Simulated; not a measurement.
## Janus WSSe, 2 layers (53 atoms): a reference run and its variants

The cell holds 53 atoms: 18 W, 17 S and 18 Se. Cell: a = 9.467 Å, b = 9.467 Å, c = 23.650 Å, α = 90.0°, β = 90.0°, γ = 120.0°. It derives from WSeS (Janus WSSe). 2 layers of Janus WSSe (a = 3.22 Å), 3 x 3 cells, biaxial strain -2 %, every second layer slid by 0.000 of a1 + 2 a2; facing planes 3.19 Å apart; 14 Å of vacuum; 1 S removed at random; displaced by a Gaussian of 0.02 Å. Regions: layer 1, 27 atoms (9 W, 9 S and 9 Se); layer 2, 26 atoms (9 W, 8 S and 9 Se). Vacuum lies along c.

Geometry: as built.

Reference run: Kohn-Sham DFT, PBE+D4, PAW (set soft_2, large core), plane waves, cutoff 420 eV, k-mesh 2×2×1, fermi-dirac smearing of 0.025 eV.

```
r.m.s. force component                           : 0.5328 eV/Å
gap (highest filled to lowest empty level) : 1.069 eV
SCF cycles                                       : 15
time                                             : 33 s on 8 threads of Intel Xeon Platinum 8488C (Sapphire Rapids), shared host
```

Q: Estimate how much each variant changes the results, and its time and memory.
- small-core PAW
- cutoff 350 eV
- support functions high
- functional RPBE+D4

Each row is set against the plane-wave reference (Kohn-Sham DFT, PBE+D4, PAW (set soft_2, large core), plane waves; r.m.s. force component 0.533 eV/Å). Energies are set beside the reference only for runs with its functional, potentials and electron count. Times are for 8 threads of Intel Xeon Platinum 8488C (Sapphire Rapids), shared host. The reference's time includes the DOS and grids, which some other runs skip.

```tsv
run	Δ force, r.m.s. (meV/Å)	share of r.m.s. force (%)	Δ energy (meV/atom)	Δ gap (eV)	cycles	time	host memory (GiB)
reference	-	-	-	-	15	33 s	8.9
small-core PAW	7.19	1.35	-	-0.0036	12	36 s	11
cutoff 350 eV	1.61	0.303	3.16	5.0e-4	15	26 s	7.0
support functions high	0.691	0.130	-0.907	0	24	2.8 min	5.9
functional RPBE+D4	27.3	5.13	-	0.0137	16	30 s	9.0
```

Among the changes of functional, dispersion, potentials or spin set against this reference, functional RPBE+D4 moves the forces most, by 27 meV/Å r.m.s. (5.1 %). Among numerical settings the force difference runs from 0.69 meV/Å (support functions high) to 1.6 meV/Å (cutoff 350 eV). At 53 atoms the run with support functions high takes roughly 5.0 times the time of plane waves (whose run also made extra analyses, so the like-for-like ratio is larger), in 24 SCF cycles against 15. Differences between support functions and plane waves include what basis error the plane-wave run still has. The slab bears a dipole and has periodic images along its normal, so a spurious field crosses the vacuum.

[Logs are printed without paths, hosts, clocks, repeated set-up lines and the standing remarks that a program may print on its own settings, such as how far it seeks lower states.]

[Hosts, paths, dates, database ids (printed as entryN), source tags and the programs' standing remarks are cut or masked in the printed files.]
